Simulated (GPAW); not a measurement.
```cif
data_ni8c
_symmetry_space_group_name_H-M 'P 1'
_symmetry_Int_Tables_number 1
_cell_length_a 9.0000
_cell_length_b 9.0000
_cell_length_c 36.9648
_cell_angle_alpha 90.000
_cell_angle_beta 90.000
_cell_angle_gamma 90.000
_cell_volume 2994.15
loop_
_atom_site_label
_atom_site_type_symbol
_atom_site_fract_x
_atom_site_fract_y
_atom_site_fract_z
_atom_site_occupancy
Ni1 Ni 0.50000 0.50000 0.02922 1
Ni2 Ni 0.50000 0.50000 0.08765 1
Ni3 Ni 0.50000 0.50000 0.14608 1
Ni4 Ni 0.50000 0.50000 0.20452 1
Ni5 Ni 0.50000 0.50000 0.26295 1
Ni6 Ni 0.50000 0.50000 0.32139 1
Ni7 Ni 0.50000 0.50000 0.37982 1
Ni8 Ni 0.50000 0.50000 0.43597 1
C9 C 0.50000 0.50000 0.48289 1
C10 C 0.50000 0.50000 0.51711 1
Ni11 Ni 0.50000 0.50000 0.56403 1
Ni12 Ni 0.50000 0.50000 0.62018 1
Ni13 Ni 0.50000 0.50000 0.67861 1
Ni14 Ni 0.50000 0.50000 0.73705 1
Ni15 Ni 0.50000 0.50000 0.79548 1
Ni16 Ni 0.50000 0.50000 0.85392 1
Ni17 Ni 0.50000 0.50000 0.91235 1
Ni18 Ni 0.50000 0.50000 0.97078 1
_calc_subject 'Geometry or basis: what sets the conductance of C2 in line between two Ni chains'
_calc_method 'GPAW LCAO, PAW setups; Landauer transmission from Green's functions with principal layers (ASE), zero bias (and 2 further levels or steps)'
_calc_program 'GPAW 26.7.0'
_calc_settings_of_one_run 'DZP basis, PBE, grid spacing 0.18 Å, smearing width 0.1 eV, energies (-2, 2, 0.025) eV, broadening 0.0001 eV, 1×1×2 SCF mesh, 11 k-points along the leads, period 10.8 Å, temperature 300 K, bias (0.1, 0.2, 0.5, 1, 1.5, 2) V, collinear spin, starting moments on Ni, summing to 16 μB'
_calc_cost '7 runs, 3.4 h in all on 1 thread of Arm Neoverse V2, shared host (the runs of this entry)'
_calc_notes 'The leads kept an estimated spacing and the cell its length, so the junction may be under some tension or compression. The geometry comes from the orbital basis, which tends to overbind, and kept the symmetry of the start, so a structure of lower symmetry may lie lower. The currents use the zero-bias T(E) throughout, which holds only while the bias is small against the distance to the nearest feature. One magnetic start was tried; another order may lie lower.'
_calc_conductance '1.16 G₀'
_calc_transmission_at_the_fermi_level_mean_of_the_spins '1.16'
```

[Logs are printed without paths, hosts, clocks, repeated set-up lines and the standing remarks that a program may print on its own settings, such as how far it seeks lower states.]

[Hosts, paths, dates, database ids (printed as entryN), source tags and the programs' standing remarks are cut or masked in the printed files.]
